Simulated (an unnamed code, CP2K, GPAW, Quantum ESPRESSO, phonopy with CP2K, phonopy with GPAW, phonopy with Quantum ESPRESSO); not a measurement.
# Rb3HS (Pm-3m): modes at Γ in several programs

Is this structure of Rb3HS (Pm-3m) stable at the zone centre, and do the programs agree?

Calculated with the unnamed code; DFT LDA, scalar-relativistic, plane waves, PAW (first level).

The structure was built from a prototype and need not be the compound's stable phase.

## Step 1: The structure

It takes space group Pm-3m (No. 221, cubic). The conventional cell has a = 6.384 Å, b = 6.384 Å, c = 6.384 Å, α = 90.00°, β = 90.00°, γ = 90.00°. Nearest to H lie 12 Rb at 4.51 Å. Nearest to S lie 6 Rb at 3.19 Å. Nearest to Rb lie 2 S at 3.19 Å. Farther neighbours and most contacts between anions are not listed.

## Step 2: A first look

A cheap run with smearing and empty bands tells whether the crystal has a gap, which sets the smearing width and the k meshes later on.

File input.yaml:

```yaml
crystal:
  lattice:
    - [6.384, 0.0, 0.0]
    - [0.0, 6.384, 0.0]
    - [0.0, 0.0, 6.384]
  atoms:
    - { symbol: H, position: [0.0, 0.0, 0.0] }
    - { symbol: S, position: [0.5, 0.5, 0.5] }
    - { symbol: Rb, position: [0.5, 0.5, 0.0] }
    - { symbol: Rb, position: [0.5, 0.0, 0.5] }
    - { symbol: Rb, position: [0.0, 0.5, 0.5] }
kpoints:
  mp_grid: { grid: [4, 4, 4] }
hamiltonian:
  xc: lda
scf:
  occupations: { method: gaussian, width: 0.1 }
output:
  forces: true
  stress: true
  eigenvalues: true
```

Started as:

```console
> dft run input.yaml --threads 2 --pin off --max-ram 5120MiB --backend cpu --events-out ev --progress --plain --runs-dir out
```

Numbers of over 12 decimals in the logs are rounded to 6 here.

What it wrote:

```text
Engine: dft, aarch64-unknown-linux-gnu
Pseudopotentials: kind: paw
Pseudopotential: H, paw, valence charge 1, recommended cutoff 420 eV (normal), H.paw
Pseudopotential: S, paw, valence charge 6, recommended cutoff 420 eV (normal), S.paw
Pseudopotential: Rb, paw, valence charge 9, recommended cutoff 420 eV (normal), Rb.paw
Functional definition: SPW92
  exchange = slater_x
  correlation = pw_c
Crystal: 5 atoms, lattice volume = 260.183 Å³
Basis set: ecut = 420 eV, 5041 PW (Γ)
Bands: 22, of which v1, the nominal top of the filled ones, is band 17 counted from 1 (16 counted from 0)
Symmetry: 48 space group operations
Space group: Pm-3m (ITA 221), of the structure as read, at distance tolerance 6.4e-5 Å
k-points: 10 of 64
Non-local potential: H, projectors of the file, l = 0: 2, l = 1: 1
Non-local potential: S, projectors of the file, l = 0: 2, l = 1: 2, l = 2: 2
[...]
Σ components = -10399.436858   (vs F -10399.436858, Δ=0.00e0)
--- Forces (eV/Å), atoms counted from 1 ---
  atom   1  H     -0.00000000    -0.00000000    -0.00000000
  atom   2  S      0.00000000    -0.00000000     0.00000000
  atom   3  Rb     0.00000000    -0.00000000     0.00000000
  atom   4  Rb     0.00000000     0.00000000    -0.00000000
  atom   5  Rb     0.00000000     0.00000000    -0.00000000
  max |Σ_I F_I| component: 8.73e-30 eV/Å
--- Stress (GPa, compression-positive) ---
       -1.196369      -0.000000       0.000000
       -0.000000      -1.196369       0.000000
        0.000000       0.000000      -1.196369
  P = ⅓ Tr σ = -1.1964 GPa (-11.964 kbar)
--- Band table (eV; the first three rows and the last of 10) ---
  k-point 0: bands = [... 13 lower, 0.1872, 0.5504, 0.5504, 0.5504, 2.9894, 3.9664, 3.9664, 4.6789]
  k-point 1: bands = [... 13 lower, 0.0197, 0.4842, 0.5161, 0.5161, 2.7862, 3.8672, 4.2873, 4.6278]
  k-point 2: bands = [... 13 lower, -0.2770, 0.4831, 0.4831, 0.6294, 2.4375, 4.0295, 4.5794, 4.5794]
  k-point 9: bands = [... 13 lower, -0.3373, -0.3373, -0.3373, 0.6695, 4.0741, 4.0741, 4.0741, 4.6182]
[key lines of the parts left out:]
SCF converged after 7 iterations
Free energy (F): -10399.436858 eV
Fermi energy:    1.553075 eV
```

Wall time 2.4 s (2 threads of Arm Neoverse V1, shared host); peak memory 0.4 GiB; 4.3 s of CPU time.

Worked out from the results:

- pressure: -1.196 GPa
- gap on the k-mesh: 1.768 eV
- volume per atom: 52.04 Å³

A gap of 1.8 eV opens on this mesh, so the crystal is taken as an insulator; the start stands at -1.2 GPa.

## Step 3: Relaxing the cell and atoms

Harmonic phonons need atoms free of forces, and the cell at zero pressure is wanted, so the reference level first brings cell and atoms to rest.

input.yaml, the sections that differ from step 2:

```yaml
scf:
  occupations: { method: gaussian, width: 0.02 }
output:
  forces: true
  stress: true
  eigenvalues: true
  write_density: true
  write_potential: true
  elf: true
  volumetric_format: npy
relax:
  adjacent_minimum: "off"
  f_tol: 0.005
  max_steps: 80
  cell: { stress_tol: 0.05 }
# crystal, kpoints, hamiltonian: as in step 2
```

What it wrote:

```text
[...]
Crystal: 5 atoms, lattice volume = 260.183 Å³
Basis set: ecut = 420 eV, 5041 PW (Γ)
Bands: 22, of which v1, the nominal top of the filled ones, is band 17 counted from 1 (16 counted from 0)
Symmetry: 48 space group operations
[...]
k-points: 10 of 64
[...]
SCF iter   1: F=—  HF=-10399.457305 eV  |F-HF|=—  |Δ(HF+E_count)|=         —  Δρ=4.73e-3  dr2=9.01e-2  ethr=1.77e-3  ⟨swp⟩=9.0  Hψ=1201  notcnv=0
[...]
SCF iter   7: F=-10399.436858 eV  HF=-10399.436858 eV  |F-HF|=3.04e-8  |Δ(HF+E_count)|=   4.40e-7  Δρ=2.11e-6  dr2=2.18e-8  ethr=2.94e-10  ⟨swp⟩=15.5  Hψ=1916  notcnv=0
SCF 1 converged in 7 iterations: F = -10399.436858 eV  dr2 = 2.18e-8
[...]
relax step   1: F+E_penalty+E_count = -10399.43685788 eV  Δ(F+E_penalty+E_count) = +0.000e0 eV  max|allowed force component| = 7.534e-29 eV/Å  Δτ_max = 0.0000 Å  P = -1.196 GPa  Ω = 260.183 Å³  (7 SCF iters, dr2 threshold 1.00e-7 eV, accepted)
[...]
relax step   2: F+E_penalty+E_count = -10399.51034289 eV  Δ(F+E_penalty+E_count) = -7.349e-2 eV  max|allowed force component| = 3.810e-30 eV/Å  Δτ_max = 0.0000 Å  P = -0.850 GPa  Ω = 248.840 Å³  energy of the carried Pulay correction = +4.734e-4 eV  (5 SCF iters, dr2 threshold 5.00e-7 eV, accepted)
[...]
relax step   4: F+E_penalty+E_count = -10399.56614324 eV  Δ(F+E_penalty+E_count) = -3.721e-3 eV  max|allowed force component| = 5.118e-30 eV/Å  Δτ_max = 0.0000 Å  P = -0.038 GPa  Ω = 230.262 Å³  energy of the carried Pulay correction = +1.296e-3 eV  (5 SCF iters, dr2 threshold 1.93e-7 eV, accepted)
[...]
relax step   5: F+E_penalty+E_count = -10399.56516424 eV  Δ(F+E_penalty+E_count) = +9.790e-4 eV  max|allowed force component| = 3.182e-30 eV/Å  Δτ_max = 0.0000 Å  P = -0.041 GPa  Ω = 230.262 Å³  stress off target by 4.14e-2 GPa  SCF on the basis re-selected at this cell (its energy is not comparable with the rows above)  (6 SCF iters)
basis re-selected at this cell: Δ(F+E_penalty+E_count) = +9.790e-4 eV, ΔP = -0.003 GPa vs the last step (what re-selecting the basis moved, of the pressure what is left beyond the Pulay correction that the steps carried, after the strain that the cell walked since its last selection, with what the two solves' SCF thresholds leave and, on support functions, any second-order correction that the steps lacked; it is no m [...]
SCF converged after 6 iterations
Free energy (F): -10399.565164 eV
[...]
Internal energy: -10399.565164 eV  (E = F + TS)
E sigma→0 (E₀):  -10399.565164 eV
Fermi energy:    2.145373 eV
[...]
--- Stress (GPa, compression-positive) ---
       -0.041394      -0.000000       0.000000
       -0.000000      -0.041394       0.000000
        0.000000       0.000000      -0.041394
  P = ⅓ Tr σ = -0.0414 GPa (-0.414 kbar)
--- Band table (eV; the first three rows and the last of 10) ---
  k-point 0: bands = [... 13 lower, 0.5677, 1.2274, 1.2274, 1.2274, 3.7931, 4.5924, 4.5924, 5.2184, ... 1 higher]
  k-point 1: bands = [... 13 lower, 0.5124, 0.9539, 1.1789, 1.1789, 3.4954, 4.5783, 4.9469, 5.2323, ... 1 higher]
  k-point 2: bands = [... 13 lower, 0.1798, 1.0594, 1.1328, 1.1328, 3.0633, 4.8395, 5.2189, 5.2189, ... 1 higher]
  k-point 9: bands = [... 13 lower, 0.0735, 0.0735, 0.0735, 1.0815, 4.8230, 4.8230, 4.8230, 5.4211, ... 1 higher]
--- Relaxed structure (4 steps of the walk, 4 accepted, 1 SCFs on fresh bases) ---
  F+E_penalty+E_count = -10399.56516424 eV   max|allowed force component| = 3.182e-30 eV/Å   (the final SCF, on the basis selected at the relaxed cell)
  cell:  # Å, volume = 230.2616 Å³
    - [6.129248, 0, 0]
    - [0, 6.129248, 0.0]
    - [0, 0.0, 6.129248]
  atoms:
    - { symbol: H, position: [0, 0, 0] }
    - { symbol: S, position: [0.5, 0.5, 0.5] }
    - { symbol: Rb, position: [0.5, 0.5, 0] }
    - { symbol: Rb, position: [0.5, 0, 0.5] }
    - { symbol: Rb, position: [0, 0.5, 0.5] }
```

Run time: 10 s. Hardware: 2 threads; peak memory 0.43 GiB; 20 s of CPU time.

Relaxation path:

| step | energy less that of the first step (eV) | largest force component (eV/Å) | pressure (GPa) | volume (Å³) |
| --- | --- | --- | --- | --- |
| 1 | 0.0000 | 0.0000 | -1.20 | 260.18 |
| 2 | -0.0735 | 0.0000 | -0.85 | 248.84 |
| 3 | -0.1256 | 0.0000 | 0.28 | 224.78 |
| 4 | -0.1293 | 0.0000 | -0.04 | 230.26 |
| 5* | -0.1283 | 0.0000 | -0.04 | 230.26 |

Relaxation steps marked * repeat the geometry before them on a plane-wave basis chosen anew for their cell, so energy and pressure can jump there.

Forces are held to the 48 operations that the run works with; a distortion that breaks them can't arise in this run.

| conventional cell, symmetrised | before | after | change |
| --- | --- | --- | --- |
| a (Å) | 6.384 | 6.129 | -4.0 % |
| b (Å) | 6.384 | 6.129 | -4.0 % |
| c (Å) | 6.384 | 6.129 | -4.0 % |
| volume (Å³/atom) | 52.04 | 46.05 | -11.5 % |

Final coordinates:

```
H S Rb
1.0
     6.12925    0.00000    0.00000
     0.00000    6.12925    0.00000
     0.00000    0.00000    6.12925
H S Rb
1 1 3
Direct
  0.00000 0.00000 0.00000
  0.50000 0.50000 0.50000
  0.50000 0.50000 0.00000
  0.50000 0.00000 0.50000
  0.00000 0.50000 0.50000
```

Numbers from this step:

```yaml
pressure: -0.04139 GPa
gap_on_the_k_mesh: 1.836 eV
volume_per_atom: 46.05 Å³
```

## Step 4: Relaxing the cell and atoms

The search is taken up again from its last cell.

input.yaml, as its differences from that of step 3:

```diff
@@ -2,5 +2,5 @@
   lattice:
-    - [6.384, 0.0, 0.0]
-    - [0.0, 6.384, 0.0]
-    - [0.0, 0.0, 6.384]
+    - [6.1292481224, 0.0, 0.0]
+    - [0.0, 6.1292481224, 0.0]
+    - [0.0, 0.0, 6.1292481224]
   atoms:
```

What it wrote:

```text
[...]
Crystal: 5 atoms, lattice volume = 230.262 Å³
Basis set: ecut = 420 eV, 4457 PW (Γ)
Bands: 22, of which v1, the nominal top of the filled ones, is band 17 counted from 1 (16 counted from 0)
Symmetry: 48 space group operations
[...]
k-points: 10 of 64
[...]
SCF iter   1: F=—  HF=-10399.589988 eV  |F-HF|=—  |Δ(HF+E_count)|=         —  Δρ=5.25e-3  dr2=9.32e-2  ethr=1.77e-3  ⟨swp⟩=8.7  Hψ=1198  notcnv=0
[...]
SCF iter   7: F=-10399.565164 eV  HF=-10399.565164 eV  |F-HF|=4.97e-8  |Δ(HF+E_count)|=   2.43e-7  Δρ=2.81e-6  dr2=3.08e-8  ethr=2.94e-10  ⟨swp⟩=14.5  Hψ=1811  notcnv=0
SCF 1 converged in 7 iterations: F = -10399.565164 eV  dr2 = 3.08e-8
[...]
relax step   1: F+E_penalty+E_count = -10399.56516424 eV  Δ(F+E_penalty+E_count) = +0.000e0 eV  max|allowed force component| = 1.013e-29 eV/Å  Δτ_max = 0.0000 Å  P = -0.041 GPa  Ω = 230.262 Å³  (7 SCF iters, dr2 threshold 1.00e-7 eV, accepted)
[...]
eigensolver tolerance schedule: the retry pair's looser diagonalisation over-reported the residual by 2609.10 of it (diagonalisation noise at 0.24 of the residual, at the tolerance the schedule requests for it); recorded, not acted on — ethr = c·dr2/N_el stays at c = 1.0e-1
[...]
SCF 2 converged in 4 iterations: F = -10399.565164 eV  dr2 = 4.47e-11
[...]
relax step   2: F+E_penalty+E_count = -10399.56516424 eV  Δ(F+E_penalty+E_count) = -5.684e-9 eV  max|allowed force component| = 1.405e-29 eV/Å  Δτ_max = 0.0000 Å  P = -0.041 GPa  Ω = 230.262 Å³  stress off target by 4.14e-2 GPa  SCF on the basis re-selected at this cell (its energy is not comparable with the rows above)  (4 SCF iters)
basis re-selected at this cell: Δ(F+E_penalty+E_count) = -5.684e-9 eV, ΔP = +0.000 GPa vs the last step (what re-selecting the basis moved, of the pressure what is left beyond the Pulay correction that the steps carried, after the strain that the cell walked since its last selection, with what the two solves' SCF thresholds leave and, on support functions, any second-order correction that the steps lacked; it is no m [...]
SCF converged after 4 iterations
Free energy (F): -10399.565164 eV
[...]
Internal energy: -10399.565164 eV  (E = F + TS)
E sigma→0 (E₀):  -10399.565164 eV
Fermi energy:    2.145373 eV
[...]
--- Stress (GPa, compression-positive) ---
       -0.041397       0.000000       0.000000
        0.000000      -0.041397       0.000000
        0.000000       0.000000      -0.041397
  P = ⅓ Tr σ = -0.0414 GPa (-0.414 kbar)
--- Band table (eV; the first three rows and the last of 10) ---
  k-point 0: bands = [... 13 lower, 0.5677, 1.2274, 1.2274, 1.2274, 3.7931, 4.5924, 4.5924, 5.2184, ... 1 higher]
  k-point 1: bands = [... 13 lower, 0.5124, 0.9539, 1.1789, 1.1789, 3.4954, 4.5783, 4.9469, 5.2323, ... 1 higher]
  k-point 2: bands = [... 13 lower, 0.1798, 1.0594, 1.1328, 1.1328, 3.0633, 4.8395, 5.2189, 5.2189, ... 1 higher]
  k-point 9: bands = [... 13 lower, 0.0735, 0.0735, 0.0735, 1.0815, 4.8230, 4.8230, 4.8230, 5.4211, ... 1 higher]
--- Relaxed structure (1 steps of the walk, 1 accepted, 1 SCFs on fresh bases) ---
[...]
cell:  # Å, volume = 230.2616 Å³
    - [6.1292481224, 0.0, 0.0]
    - [0.0, 6.1292481224, 0.0]
    - [0.0, 0.0, 6.1292481224]
  atoms:
    - { symbol: H, position: [0.0, 0.0, 0.0] }
    - { symbol: S, position: [0.5, 0.5, 0.5] }
    - { symbol: Rb, position: [0.5, 0.5, 0.0] }
    - { symbol: Rb, position: [0.5, 0.0, 0.5] }
    - { symbol: Rb, position: [0.0, 0.5, 0.5] }
```

It took 4.5 s on 2 threads; peak memory 0.41 GiB.

Little changed from the start: no atom moved by 0.005 Å and no cell edge by 0.1 %.

Worked out from the results:

```
pressure : -0.04140 GPa
```

## Step 5: Tight relaxation

Linear response wants forces and stress near zero, so the relaxation is tightened. Mesh or smearing change with it, which can move the cell a little.

input.yaml, as its differences from that of step 4:

```diff
@@ -16,3 +16,3 @@
 scf:
-  occupations: { method: gaussian, width: 0.02 }
+  occupations: { method: fixed }
 output:
@@ -27,4 +27,4 @@
   adjacent_minimum: "off"
-  f_tol: 0.005
-  max_steps: 80
-  cell: { stress_tol: 0.05 }
+  f_tol: 0.001
+  max_steps: 60
+  cell: { stress_tol: 0.01 }
```

What it wrote:

```text
[...]
Crystal: 5 atoms, lattice volume = 230.262 Å³
Basis set: ecut = 420 eV, 4457 PW (Γ)
Bands: 22, of which v1, the nominal top of the filled ones, is band 17 counted from 1 (16 counted from 0)
Symmetry: 48 space group operations
[...]
k-points: 10 of 64
[...]
SCF iter   1: F=—  HF=-10399.590643 eV  |F-HF|=—  |Δ(HF+E_count)|=         —  Δρ=5.26e-3  dr2=9.44e-2  ethr=1.77e-3  ⟨swp⟩=5.3  Hψ=928  notcnv=0  defer=24
[...]
SCF iter   7: F=-10399.565164 eV  HF=-10399.565164 eV  |F-HF|=4.12e-8  |Δ(HF+E_count)|=   2.78e-7  Δρ=2.44e-6  dr2=2.50e-8  ethr=2.94e-10  ⟨swp⟩=16.2  Hψ=2087  notcnv=0
SCF 1 converged in 7 iterations: F = -10399.565164 eV  dr2 = 2.50e-8
[...]
relax step   1: F+E_penalty+E_count = -10399.56516424 eV  Δ(F+E_penalty+E_count) = +0.000e0 eV  max|allowed force component| = 1.624e-29 eV/Å  Δτ_max = 0.0000 Å  P = -0.041 GPa  Ω = 230.262 Å³  (7 SCF iters, dr2 threshold 1.00e-7 eV, accepted)
[...]
relax step   2: F+E_penalty+E_count = -10399.56524847 eV  Δ(F+E_penalty+E_count) = -8.423e-5 eV  max|allowed force component| = 5.609e-30 eV/Å  Δτ_max = 0.0000 Å  P = -0.023 GPa  Ω = 229.923 Å³  energy of the carried Pulay correction = +1.615e-5 eV  (4 SCF iters, dr2 threshold 4.29e-9 eV, accepted)
[...]
relax step   4: F+E_penalty+E_count = -10399.56526656 eV  Δ(F+E_penalty+E_count) = +3.211e-5 eV  max|allowed force component| = 1.548e-29 eV/Å  Δτ_max = 0.0000 Å  P = -0.000 GPa  Ω = 229.503 Å³  stress off target by 1.10e-4 GPa  SCF on the basis re-selected at this cell (its energy is not comparable with the rows above)  (5 SCF iters)
[...]
SCF converged after 5 iterations
Free energy (F): -10399.565267 eV
[...]
Internal energy: -10399.565267 eV  (E = F + TS)
E sigma→0 (E₀):  -10399.565267 eV
Fermi energy:    1.247811 eV
[...]
--- Stress (GPa, compression-positive) ---
       -0.000110      -0.000000      -0.000000
       -0.000000      -0.000110       0.000000
       -0.000000       0.000000      -0.000110
  P = ⅓ Tr σ = -0.0001 GPa (-0.001 kbar)
--- Band table (eV; the first three rows and the last of 10) ---
  k-point 0: bands = [... 13 lower, 0.5788, 1.2478, 1.2478, 1.2478, 3.8163, 4.6102, 4.6102, 5.2336, ... 1 higher]
  k-point 1: bands = [... 13 lower, 0.5266, 0.9682, 1.1988, 1.1988, 3.5156, 4.5987, 4.9656, 5.2494, ... 1 higher]
  k-point 2: bands = [... 13 lower, 0.1934, 1.0719, 1.1523, 1.1523, 3.0812, 4.8627, 5.2372, 5.2372, ... 1 higher]
  k-point 9: bands = [... 13 lower, 0.0857, 0.0857, 0.0857, 1.0936, 4.8448, 4.8448, 4.8448, 5.4439, ... 1 higher]
--- Relaxed structure (3 steps of the walk, 3 accepted, 1 SCFs on fresh bases) ---
[...]
cell:  # Å, volume = 229.5032 Å³
    - [6.122511, 0, 0]
    - [0, 6.122511, 0.0]
    - [0, 0.0, 6.122511]
  atoms:
    - { symbol: H, position: [0, 0, 0] }
    - { symbol: S, position: [0.500000, 0.500000, 0.500000] }
    - { symbol: Rb, position: [0.500000, 0.500000, 0] }
    - { symbol: Rb, position: [0.500000, 0, 0.500000] }
    - { symbol: Rb, position: [0, 0.500000, 0.500000] }
```

Wall time 7.3 s (2 threads); peak memory 0.41 GiB.

Step by step:

| step | energy less that of the first step (eV) | largest force component (eV/Å) | pressure (GPa) | volume (Å³) |
| --- | --- | --- | --- | --- |
| 1 | 0.0000 | 0.0000 | -0.04 | 230.26 |
| 2 | -0.0001 | 0.0000 | -0.02 | 229.92 |
| 3 | -0.0001 | 0.0000 | 0.00 | 229.50 |
| 4* | -0.0001 | 0.0000 | 0.00 | 229.50 |

Relaxation steps marked * repeat the geometry before them on a plane-wave basis chosen anew for their cell, so energy and pressure can jump there.

The run keeps the 48 symmetry operations that it works with, so distortions that break them were not tested.

| conventional cell, symmetrised | before | after | change |
| --- | --- | --- | --- |
| a (Å) | 6.129 | 6.123 | -0.1 % |
| b (Å) | 6.129 | 6.123 | -0.1 % |
| c (Å) | 6.129 | 6.123 | -0.1 % |
| volume (Å³/atom) | 46.05 | 45.90 | -0.3 % |

Final coordinates:

```xyz
5
Lattice="6.1225 0.0000 0.0000 0.0000 6.1225 0.0000 0.0000 0.0000 6.1225" Properties=species:S:1:pos:R:3 pbc="T T T"
H     0.0000    0.0000    0.0000
S     3.0613    3.0613    3.0613
Rb    3.0613    3.0613    0.0000
Rb    3.0613    0.0000    3.0613
Rb    0.0000    3.0613    3.0613
```

Worked out from the results:

```yaml
pressure: -1.10e-4 GPa
gap_on_the_k_mesh: 1.833 eV
volume_per_atom: 45.90 Å³
```

The pressure is down to 1.1e-4 GPa, small enough for phonons.

[end of part 1 of 3]

[Host names and launcher messages were left out of these logs when they were recorded.]

[Logs are printed without paths, hosts, clocks, repeated set-up lines and the standing remarks that a program may print on its own settings, such as how far it seeks lower states.]

[Hosts, paths, dates, database ids (printed as entryN), source tags and the programs' standing remarks are cut or masked in the printed files.]

[This study's Quantum ESPRESSO runs used version 7.5.]
